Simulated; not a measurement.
# I on Au(111), fcc start, 2x2 cell: work function, bands and core levels, part 4 of 4

Aim: how the adsorbate changes the work function, the valence spectrum and the core levels in I on Au(111), fcc start, 2x2 cell.

DFT, PBE, plane-wave PAW, scalar-relativistic; PAW set soft_1 (the session's first sound run).

So far, work function, upper face (eV): step 2 (the clean face, PBE) 5.26; step 3 (relaxing the atoms, PBE) 4.95; step 4 (layer-resolved bands, DOS and potential, PBE) 4.95; step 5 (with spin–orbit coupling, PBE spin-orbit) 4.89; step 6 (before relaxation, PBE) 4.22.

**7. Z+1 stand-in on atom 3**

System of this step: HgAu15I. The cell holds 17 atoms: 1 I, 15 Au and 1 Hg. Cell: a = 5.883 Å, b = 5.883 Å, c = 24.155 Å, α = 90.0°, β = 90.0°, γ = 60.0°. It derives from Au. Regions: ad, 1 atom (1 I); L1, 4 atoms (3 Au and 1 Hg); L2, 4 atoms (4 Au); L3, 4 atoms (4 Au); rest, 4 atoms (4 Au). Vacuum lies along c.

An atom with a screened core hole acts much like the next element, so total energies with that element on different sites give core-level shifts.

Contents of input.yaml:

```yaml
crystal:
  lattice:
    - [5.8831284195, 0.0, 0.0]
    - [2.9415642097, 5.094938665, 0.0]
    - [0.0, 0.0, 24.1553313595]
  atoms:
    - { symbol: I, position: [0.1669247546, 0.1666676094, 0.7055068019] }
    - { symbol: Au, position: [-0.0034893392, -0.003564759, 0.6089678519] }
    - { symbol: Hg, position: [0.507265827, -0.0035955939, 0.6089811072] }
    - { symbol: Au, position: [-0.0035048885, 0.5071598321, 0.6089745025] }
    - { symbol: Au, position: [0.5000717808, 0.4999997977, 0.6028013083] }
    - { symbol: Au, position: [0.8364040846, 0.3318117136, 0.5074138552] }
    - { symbol: Au, position: [0.3318393708, 0.3318116397, 0.5074159646] }
    - { symbol: Au, position: [0.8333501496, 0.833333201, 0.5111275393] }
    - { symbol: Au, position: [0.3318393582, 0.8363765277, 0.507414916] }
    - { symbol: Au, position: [0.166666667, 0.166666667, 0.409920981] }
    - { symbol: Au, position: [0.666666667, 0.166666667, 0.409920981] }
    - { symbol: Au, position: [0.166666667, 0.666666667, 0.409920981] }
    - { symbol: Au, position: [0.666666667, 0.666666667, 0.409920981] }
    - { symbol: Au, position: [0.0, 0.0, 0.310490462] }
    - { symbol: Au, position: [0.5, 0.0, 0.310490462] }
    - { symbol: Au, position: [0.0, 0.5, 0.310490462] }
    - { symbol: Au, position: [0.5, 0.5, 0.310490462] }
kpoints:
  mp_grid: { grid: [6, 6, 1] }
scf:
  occupations: { method: fermi_dirac, width: 0.05 }
  n_extra_bands: 16
hamiltonian:
  xc: pbe
  pseudopotentials: { kind: paw, paw: { folder: soft_1 } }
output:
  forces: true
  write_potential: true
  volumetric_format: []
efield:
  axis: 3
  dipole_correction: true
```

Started as:

```bash
$ dft run input.yaml --threads 8 --pin off --max-ram 40960MiB --backend cuda --events-out ev --progress --plain --runs-dir out
```

Numbers of over 12 decimals in the logs are rounded to 6 here.

Log:

```text
[...]
Crystal: 17 atoms, lattice volume = 724.036 Å³
Basis set: ecut = 420 eV, 14073 PW (Γ), exchange–correlation on 80×80×324 points (8 copies of the dense FFT grid, shifted against one another)
Bands: 177, of which v1, the nominal top of the filled ones, is band 161 counted from 1 (160 counted from 0)
Symmetry: 1 space group operations
[...]
k-points: 20 of 36 (time reversal used)
[...]
SCF iter   1: F=—  HF=-218598.344433 eV  |F-HF|=—  |Δ(HF+E_count)|=         —  Δρ=3.92e-2  dr2=1.45e1  ethr=3.10e-3  p=-0.000 e·Å  D=-8.51e-8 V/Å  ΔV_dip=0.00 eV  dr2_dipole=3.52e-2  V_vac-E_F(+/−)=4.18/4.18 eV  ⟨swp⟩=6.5  Hψ=14389  notcnv=0  defer=36
[...]
SCF iter   5: F=—  HF=-218594.629266 eV  |F-HF|=—  |Δ(HF+E_count)|=   3.08e-3  Δρ=4.94e-4  dr2=1.78e-3  ethr=1.37e-5  p=0.051 e·Å  D=1.28e-2 V/Å  ΔV_dip=-0.31 eV  dr2_dipole=1.23e-4  V_vac-E_F(+/−)=4.80/5.10 eV  ⟨swp⟩=2.0  Hψ=5247  notcnv=0  defer=130
[...]
SCF 1 converged in 10 iterations: F = -218594.626836 eV  dr2 = 4.10e-8
[...]
SCF converged after 10 iterations
[...]
```

Elapsed: 3.7 s, on 1 × NVIDIA GB200 with 8 threads of Arm Neoverse V2, shared host; peak memory 1.4 GiB; 9.6 s of CPU time.

This step gave:

* free energy: -218594.6268 eV
* energy at zero smearing: -218594.6063 eV
* smearing term TS: 0.04100 eV
* Fermi energy: 5.308 eV

**8. Z+1 stand-in on atom 5**

System of this step: HgAu15I. The cell holds 17 atoms: 1 I, 15 Au and 1 Hg. Its edges and angles: a = 5.883 Å, b = 5.883 Å, c = 24.155 Å, α = 90.0°, β = 90.0°, γ = 60.0°. It derives from Au. Regions: ad, 1 atom (1 I); L1, 4 atoms (3 Au and 1 Hg); L2, 4 atoms (4 Au); L3, 4 atoms (4 Au); rest, 4 atoms (4 Au). Vacuum lies along c.

The same swap on atom 5.

Edit input.yaml of step 7 so:

```diff
@@ -8,5 +8,5 @@
     - { symbol: Au, position: [-0.0034893392, -0.003564759, 0.6089678519] }
-    - { symbol: Hg, position: [0.507265827, -0.0035955939, 0.6089811072] }
+    - { symbol: Au, position: [0.507265827, -0.0035955939, 0.6089811072] }
     - { symbol: Au, position: [-0.0035048885, 0.5071598321, 0.6089745025] }
-    - { symbol: Au, position: [0.5000717808, 0.4999997977, 0.6028013083] }
+    - { symbol: Hg, position: [0.5000717808, 0.4999997977, 0.6028013083] }
     - { symbol: Au, position: [0.8364040846, 0.3318117136, 0.5074138552] }
```

Log:

```text
[...]
Crystal: 17 atoms, lattice volume = 724.036 Å³
Basis set: ecut = 420 eV, 14073 PW (Γ), exchange–correlation on 80×80×324 points (8 copies of the dense FFT grid, shifted against one another)
Bands: 177, of which v1, the nominal top of the filled ones, is band 161 counted from 1 (160 counted from 0)
Symmetry: 1 space group operations
[...]
k-points: 20 of 36 (time reversal used)
[...]
SCF iter   1: F=—  HF=-218598.456558 eV  |F-HF|=—  |Δ(HF+E_count)|=         —  Δρ=3.93e-2  dr2=1.48e1  ethr=3.10e-3  p=-0.000 e·Å  D=-2.11e-9 V/Å  ΔV_dip=0.00 eV  dr2_dipole=3.05e-2  V_vac-E_F(+/−)=4.20/4.20 eV  ⟨swp⟩=6.5  Hψ=14395  notcnv=0  defer=34
[...]
SCF iter   5: F=—  HF=-218594.725766 eV  |F-HF|=—  |Δ(HF+E_count)|=   8.98e-6  Δρ=4.63e-4  dr2=1.38e-3  ethr=9.78e-6  p=0.046 e·Å  D=1.16e-2 V/Å  ΔV_dip=-0.28 eV  dr2_dipole=1.10e-4  V_vac-E_F(+/−)=4.86/5.14 eV  ⟨swp⟩=2.1  Hψ=5237  notcnv=0  defer=129
[...]
SCF 1 converged in 10 iterations: F = -218594.724137 eV  dr2 = 2.92e-8
[...]
SCF converged after 10 iterations
[...]
```

The job ended after 3.6 s (1 × NVIDIA GB200 with 8 threads; peak memory 1.5 GiB).

Numbers from this step:

* free energy: -218594.7241 eV
* energy at zero smearing: -218594.7005 eV
* smearing term TS: 0.04719 eV
* Fermi energy: 5.266 eV

**9. Z+1 stand-in on atom 10**

System of this step: HgAu15I. The cell holds 17 atoms: 1 I, 15 Au and 1 Hg. Cell: a = 5.883 Å, b = 5.883 Å, c = 24.155 Å, α = 90.0°, β = 90.0°, γ = 60.0°. It derives from Au. Regions: ad, 1 atom (1 I); L1, 4 atoms (4 Au); L2, 4 atoms (4 Au); L3, 4 atoms (1 Hg and 3 Au); rest, 4 atoms (4 Au). Vacuum lies along c.

The same swap on atom 10.

Edit input.yaml of step 8 so:

```diff
@@ -10,3 +10,3 @@
     - { symbol: Au, position: [-0.0035048885, 0.5071598321, 0.6089745025] }
-    - { symbol: Hg, position: [0.5000717808, 0.4999997977, 0.6028013083] }
+    - { symbol: Au, position: [0.5000717808, 0.4999997977, 0.6028013083] }
     - { symbol: Au, position: [0.8364040846, 0.3318117136, 0.5074138552] }
@@ -15,3 +15,3 @@
     - { symbol: Au, position: [0.3318393582, 0.8363765277, 0.507414916] }
-    - { symbol: Au, position: [0.166666667, 0.166666667, 0.409920981] }
+    - { symbol: Hg, position: [0.166666667, 0.166666667, 0.409920981] }
     - { symbol: Au, position: [0.666666667, 0.166666667, 0.409920981] }
```

Log:

```text
[...]
Crystal: 17 atoms, lattice volume = 724.036 Å³
Basis set: ecut = 420 eV, 14073 PW (Γ), exchange–correlation on 80×80×324 points (8 copies of the dense FFT grid, shifted against one another)
Bands: 177, of which v1, the nominal top of the filled ones, is band 161 counted from 1 (160 counted from 0)
Symmetry: 1 space group operations
[...]
k-points: 20 of 36 (time reversal used)
[...]
SCF iter   1: F=—  HF=-218598.279329 eV  |F-HF|=—  |Δ(HF+E_count)|=         —  Δρ=3.91e-2  dr2=1.50e1  ethr=3.10e-3  p=0.000 e·Å  D=1.35e-8 V/Å  ΔV_dip=-0.00 eV  dr2_dipole=8.41e-2  V_vac-E_F(+/−)=4.21/4.21 eV  ⟨swp⟩=6.5  Hψ=14340  notcnv=0  defer=44
[...]
SCF iter   5: F=—  HF=-218594.575136 eV  |F-HF|=—  |Δ(HF+E_count)|=   8.58e-3  Δρ=4.88e-4  dr2=1.96e-3  ethr=1.28e-5  p=0.028 e·Å  D=6.98e-3 V/Å  ΔV_dip=-0.17 eV  dr2_dipole=6.29e-6  V_vac-E_F(+/−)=4.95/5.12 eV  ⟨swp⟩=2.1  Hψ=5888  notcnv=0  defer=123
[...]
SCF 1 converged in 11 iterations: F = -218594.580868 eV  dr2 = 6.71e-9
[...]
SCF converged after 11 iterations
[...]
```

It took 4.9 s on 1 × NVIDIA GB200 with 8 threads; peak memory 1.5 GiB.

This step gave:

```yaml
free_energy: -218594.5809 eV
energy_at_zero_smearing: -218594.5639 eV
smearing_term_ts: 0.03386 eV
fermi_energy: 5.242 eV
```

**10. Shifts from the Z+1 runs**

An atom with a screened core hole acts like the next element, so the difference of two such total energies is the shift between the two sites; positive is more bound. Shifts count from the last listed atom of each element.

```csv
atom,region,replaced by,shell meant,free energy (eV),shift (eV)
Au3,layer 1,Hg,4f,-218594.627,-0.05
Au5,layer 1,Hg,4f,-218594.724,-0.14
Au10,layer 3,Hg,4f,-218594.581,+0.00
```

The stand-in's nearest image is 5.9 Å away. The method gives no absolute levels and the same shift for every shell of an atom.

**11. Constant-energy maps**

System of this step: Au16I. The cell holds 17 atoms: 1 I and 16 Au. Cell: a = 5.883 Å, b = 5.883 Å, c = 24.155 Å, α = 90.0°, β = 90.0°, γ = 60.0°. It derives from Au. How the cell was made: adsorbate; added: I; site: fcc; coverage 0.25 monolayer; cell: 2x2; on one face. Regions: ad, 1 atom (1 I); L1, 4 atoms (4 Au); L2, 4 atoms (4 Au); L3, 4 atoms (4 Au); rest, 4 atoms (4 Au). Vacuum lies along c.

Analysers record intensity over the zone at fixed energy, so the same weights are taken on a square grid of wave vectors.

Edit input.yaml of step 9 so:

```diff
@@ -15,3 +15,3 @@
     - { symbol: Au, position: [0.3318393582, 0.8363765277, 0.507414916] }
-    - { symbol: Hg, position: [0.166666667, 0.166666667, 0.409920981] }
+    - { symbol: Au, position: [0.166666667, 0.166666667, 0.409920981] }
     - { symbol: Au, position: [0.666666667, 0.166666667, 0.409920981] }
@@ -27,3 +27,3 @@
   occupations: { method: fermi_dirac, width: 0.05 }
-  n_extra_bands: 16
+  n_extra_bands: 21
 hamiltonian:
@@ -35,2 +35,19 @@
   volumetric_format: []
+  eigenstates:
+    kpoints:
+      - [-0.431647, 0.0443338, 0.0]
+      - [-0.2884822, 0.1159162, 0.0]
+      - [-0.1453176, 0.1874986, 0.0]
+      - [-0.0021528, 0.2590808, 0.0]
+      - [0.1410118, 0.3306632, 0.0]
+      - [0.2841766, 0.4022456, 0.0]
+      # [... 213 more points ...]
+      - [-0.1431646, -0.0715824, 0.0]
+      - [0.0, 0.0, 0.0]
+    e_range: [-3.0, 1.5]
+    unfold:
+      supercell_matrix: [[2, 0, 0], [0, 2, 0], [0, 0, 1]]
+      layers:
+        axis: 3
+        edges: [0.144896, 0.434294, 0.434394, 0.562537, 0.562637, 0.8711]
 efield:
```

Log:

```text
[...]
Crystal: 17 atoms, lattice volume = 724.036 Å³
Basis set: ecut = 420 eV, 14073 PW (Γ), exchange–correlation on 80×80×324 points (8 copies of the dense FFT grid, shifted against one another)
Bands: 182, of which v1, the nominal top of the filled ones, is band 161 counted from 1 (160 counted from 0)
Symmetry: 1 space group operations
[...]
k-points: 20 of 36 (time reversal used)
[...]
SCF iter   1: F=—  HF=-217934.239611 eV  |F-HF|=—  |Δ(HF+E_count)|=         —  Δρ=4.04e-2  dr2=1.55e1  ethr=3.10e-3  p=-0.000 e·Å  D=-4.38e-8 V/Å  ΔV_dip=0.00 eV  dr2_dipole=4.10e-2  V_vac-E_F(+/−)=4.23/4.23 eV  ⟨swp⟩=6.8  Hψ=14865  notcnv=0  defer=13
[...]
SCF iter   6: F=—  HF=-217930.364654 eV  |F-HF|=—  |Δ(HF+E_count)|=   3.59e-3  Δρ=2.05e-4  dr2=3.34e-4  ethr=1.17e-6  p=0.032 e·Å  D=7.90e-3 V/Å  ΔV_dip=-0.19 eV  dr2_dipole=3.02e-6  V_vac-E_F(+/−)=4.95/5.14 eV  ⟨swp⟩=3.0  Hψ=6325  notcnv=0  defer=232
[...]
SCF 1 converged in 10 iterations: F = -217930.362837 eV  dr2 = 5.78e-8
[...]
SCF converged after 10 iterations
[...]
```

Run time: 19 s. Hardware: 1 × NVIDIA GB200 with 8 threads; peak memory 11 GiB.

Numbers from this step:

| Property | Result |
| --- | --- |
| free energy | -217930.3628 eV |
| energy at zero smearing | -217930.3365 eV |
| smearing term TS | 0.05258 eV |
| Fermi energy | 5.167 eV |
| work function, upper face | 4.948 eV |
| work function, lower face | 5.146 eV |

A(k, E = +0.00 eV), top over kx and ky. Zero: Fermi level; centre [0, 0, 0]; axes [1, 0, 0], [0, 1, 0].

Ten even steps from '0' (0.054 eV⁻¹) to '9' (0.571 eV⁻¹):
```
031601112151211106130
020301007434700103020
360302131161131203063
011300019616910003110
041601231282132106140
191916203111302619191
817681944000449186718
352819101010101918253
110714001141100417011
000401014111410104000
120305312111213503021
000401014111410104000
110714001141100417011
352819101010101918253
817681944000449186718
191916203111302619191
041601231282132106140
011300019616910003110
360302131161131203063
020301007434700103020
031601112151211106130
```
Columns: kx (Å⁻¹) from -1.53 to 1.53; rows upwards: ky (Å⁻¹) from -1.53 to 1.53.

A(k, E = -0.50 eV), top over kx and ky. Zero: Fermi level; centre [0, 0, 0]; axes [1, 0, 0], [0, 1, 0].

Values in eV⁻¹, 12 rows by 16 columns, each cell a mean:
```
0.242 0.183 0.170 0.098 0.169 0.380 0.301 0.256 0.256 0.300 0.379 0.169 0.098 0.170 0.183 0.242
0.215 0.301 0.342 0.150 0.203 0.133 0.111 0.280 0.280 0.111 0.133 0.203 0.150 0.342 0.301 0.215
0.301 0.163 0.151 0.096 0.214 0.397 0.393 0.206 0.206 0.394 0.398 0.214 0.096 0.151 0.163 0.300
0.179 0.235 0.227 0.267 0.199 0.237 0.250 0.228 0.228 0.249 0.237 0.199 0.266 0.227 0.235 0.180
0.341 0.122 0.135 0.171 0.227 0.257 0.118 0.096 0.096 0.118 0.257 0.227 0.171 0.135 0.122 0.340
0.171 0.144 0.236 0.217 0.246 0.160 0.090 0.161 0.161 0.090 0.160 0.246 0.217 0.236 0.144 0.171
0.171 0.144 0.236 0.217 0.246 0.160 0.090 0.161 0.161 0.090 0.160 0.246 0.217 0.236 0.144 0.171
0.340 0.122 0.135 0.171 0.227 0.257 0.118 0.096 0.096 0.118 0.257 0.227 0.171 0.135 0.122 0.341
0.180 0.235 0.227 0.266 0.199 0.237 0.249 0.228 0.228 0.250 0.237 0.199 0.267 0.227 0.235 0.179
0.300 0.163 0.151 0.096 0.214 0.398 0.394 0.206 0.206 0.393 0.397 0.214 0.096 0.151 0.163 0.301
0.215 0.301 0.342 0.150 0.203 0.133 0.111 0.280 0.280 0.111 0.133 0.203 0.150 0.342 0.301 0.215
0.242 0.183 0.170 0.098 0.169 0.379 0.300 0.256 0.256 0.301 0.380 0.169 0.098 0.170 0.183 0.242
```
Columns: kx (Å⁻¹) from -1.53 to 1.53; rows upwards: ky (Å⁻¹) from -1.53 to 1.53.

Levels are drawn here with a half width of 0.1 eV, so heights of A(k,E) don't compare between steps with other widths.

In the map at +0.00 eV the intensity peaks 1.11 Å⁻¹ from the map's centre (the map runs past the first zone), and 38 % of the points pass 30 % of that peak; the grid step of 0.15 Å⁻¹ is coarse against sharp contours.

**12. Spin texture**

This step: DFT, PBE, plane-wave PAW, with spin-orbit coupling; PAW set soft_1.

With spinors each state has a spin direction, which spin-resolved photoemission measures; a small grid round the zone centre shows its winding.

input.yaml, the sections that differ from step 11:

```yaml
kpoints:
  mp_grid: { grid: [6, 6, 1] }
  band_path:
    path:
      - [-0.1404493, -0.1918574, 0.0]
      - [-0.105337, -0.1743012, 0.0]
      - [-0.0702247, -0.156745, 0.0]
      - [-0.0351123, -0.1391889, 0.0]
      - [0.0, -0.1216327, 0.0]
      - [0.0351123, -0.1040765, 0.0]
      # [... 73 more points ...]
      - [0.105337, 0.1743012, 0.0]
      - [0.1404493, 0.1918574, 0.0]
    npoints: 1
scf:
  occupations: { method: fermi_dirac, width: 0.05 }
  n_extra_bands: 42
hamiltonian:
  xc: pbe
  pseudopotentials: { kind: paw_fr, paw: { folder: soft_1 } }
output:
  forces: true
  write_potential: true
  volumetric_format: []
  fatbands: true
magnetization:
  noncollinear: true
  spin_orbit: true
# crystal, efield: as in step 11
```

Log:

```text
[...]
Crystal: 17 atoms, lattice volume = 724.036 Å³
Basis set: ecut = 420 eV, 14073 PW (Γ), exchange–correlation on 80×80×324 points (8 copies of the dense FFT grid, shifted against one another)
Bands: 363, of which v1, the nominal top of the filled ones, is band 321 counted from 1 (320 counted from 0)
Symmetry: 1 space group operations + 1 with time reversal
[...]
k-points: 20 of 36 (time reversal used)
Projection manifold: j_resolved (fully-relativistic pseudo-atomic orbitals)
[...]
SCF iter   1: F=—  HF=-218539.000225 eV  |F-HF|=—  |Δ(HF+E_count)|=         —  Δρ=4.63e-2  dr2=2.03e1  dr2_m=0.00e0 (ungated)  ethr=3.10e-3  |M|=0.00e0 ∫|m|=0.00e0 μB  |m|>n=0.0e0 m-floor=0.0e0 τ_xc=0.0e0  β_m=1.00  p=-0.000 e·Å  D=-4.21e-8 V/Å  ΔV_dip=0.00 eV  dr2_dipole=3.31e-2  V_vac-E_F(+/−)=4.12/4.12 eV  ⟨swp⟩=6.8  Hψ=34517  notcnv=0  defer=413
[...]
SCF iter   3: F=—  HF=-218533.904516 eV  |F-HF|=—  |Δ(HF+E_count)|=    4.13e0  Δρ=4.47e-3  dr2=3.37e-1  dr2_m=0.00e0 (ungated)  ethr=3.10e-3  |M|=0.00e0 ∫|m|=0.00e0 μB  |m|>n=0.0e0 m-floor=0.0e0 τ_xc=0.0e0  β_m=0.73  p=0.050 e·Å  D=1.26e-2 V/Å  ΔV_dip=-0.30 eV  dr2_dipole=4.58e-3  V_vac-E_F(+/−)=4.97/5.28 eV  ⟨swp⟩=2.5  Hψ=13566  notcnv=0  defer=566
[...]
SCF 1 converged in 10 iterations: F = -218533.852951 eV  dr2 = 5.48e-8
[...]
SCF converged after 10 iterations
[...]
```

The job ended after 37 s (1 × NVIDIA GB200 with 8 threads; peak memory 20 GiB; 3.8 min of CPU time).

This step gave:

```
free energy               : -218533.8530 eV
energy at zero smearing   : -218533.8215 eV
smearing term TS          : 0.06281 eV
Fermi energy              : 5.204 eV
work function, upper face : 4.889 eV
work function, lower face : 5.176 eV
```

Band 325 along the map's middle row and column:

```csv
kx (1/Å),ky (1/Å),E (eV),<σx>,<σy>,<σz>
0.00,-0.15,0.55,-0.88,-0.03,0.02
0.00,-0.11,0.62,0.87,-0.03,0.02
0.00,-0.07,0.72,0.93,-0.01,0.01
-0.15,0.00,0.79,0.01,0.97,-0.06
-0.11,0.00,0.73,0.01,0.69,0.67
-0.07,0.00,0.71,0.00,0.70,0.65
-0.04,0.00,0.79,0.00,-0.31,0.89
0.04,0.00,0.79,0.00,0.31,-0.89
0.07,0.00,0.71,0.00,-0.70,-0.65
0.11,0.00,0.73,-0.01,-0.69,-0.67
0.15,0.00,0.79,-0.01,-0.97,0.06
0.00,0.07,0.72,-0.93,0.01,-0.01
0.00,0.11,0.62,-0.87,0.03,-0.02
0.00,0.15,0.55,0.88,0.03,-0.02
```

Over the map, band 325 has a mean tangential spin of -0.38, a mean radial spin of +0.00 and a mean |σz| of 0.42. Bands are counted by energy, so a crossing mixes characters, and in degenerate pairs only the sum is defined.

**13. Summary of results**

```yaml
work_function: 4.95 eV (other face 5.15 eV)
change_from_the_clean_face: -0.31 eV
au_5d_centre_of_the_filled_part_above_minus_10_ev_from_the_plotted_curve_layer_1: -3.67 eV
au_5d_centre_of_the_filled_part_above_minus_10_ev_from_the_plotted_curve_layer_3: -3.84 eV
au_core_shifts_among_the_listed_atoms_from_the_last_listed_one: -0.14 to +0.00 eV
```

The Fermi level of I on Au(111), fcc start, 2x2 cell lies 4.95 eV (other face 5.15 eV) below the vacuum, a change of -0.31 eV from the clean face. Only the strongest levels a point were stored, too few to count surface states. After relaxation I1 stands 2.37 Å above the top layer, bonded to 3 Au atoms at 2.91 Å. The bare lower face differs from the lower face of the clean 1×1 slab by 0.10 eV, a measure of the error from mesh and slab. Core shifts by the Z+1 route: Au -0.14 to +0.00 eV. At 21.2 eV the valence spectrum has its highest listed peaks within 10.8 eV at 2.1 eV (Au 5d), 2.8 eV (Au 5d) and 4.1 eV (Au 5d). At 1486.7 eV the valence spectrum has its highest listed peaks within 13 eV at 2.1 eV (Au 5d), 2.8 eV (Au 5d) and 4.1 eV (Au 5d). The shell named is the one with most of the intensity, cross sections included, not always the one with most states there. With spin-orbit coupling on, the work function moves from 4.95 to 4.89 eV. With the starting positions, the work function moves from 4.95 to 4.22 eV. The slab's own atoms span 7.2 Å, so bulk bands appear as a few quantum-well levels, and states of the two faces can mix.

[Logs are printed without paths, hosts, clocks, repeated set-up lines and the standing remarks that a program may print on its own settings, such as how far it seeks lower states.]

[Hosts, paths, dates, database ids (printed as entryN), source tags and the programs' standing remarks are cut or masked in the printed files.]

[Maps of the electrostatic potential energy from the program leave out the sawtooth potential of an applied field or a dipole correction, so their vacuum need not be flat; work functions include it.]
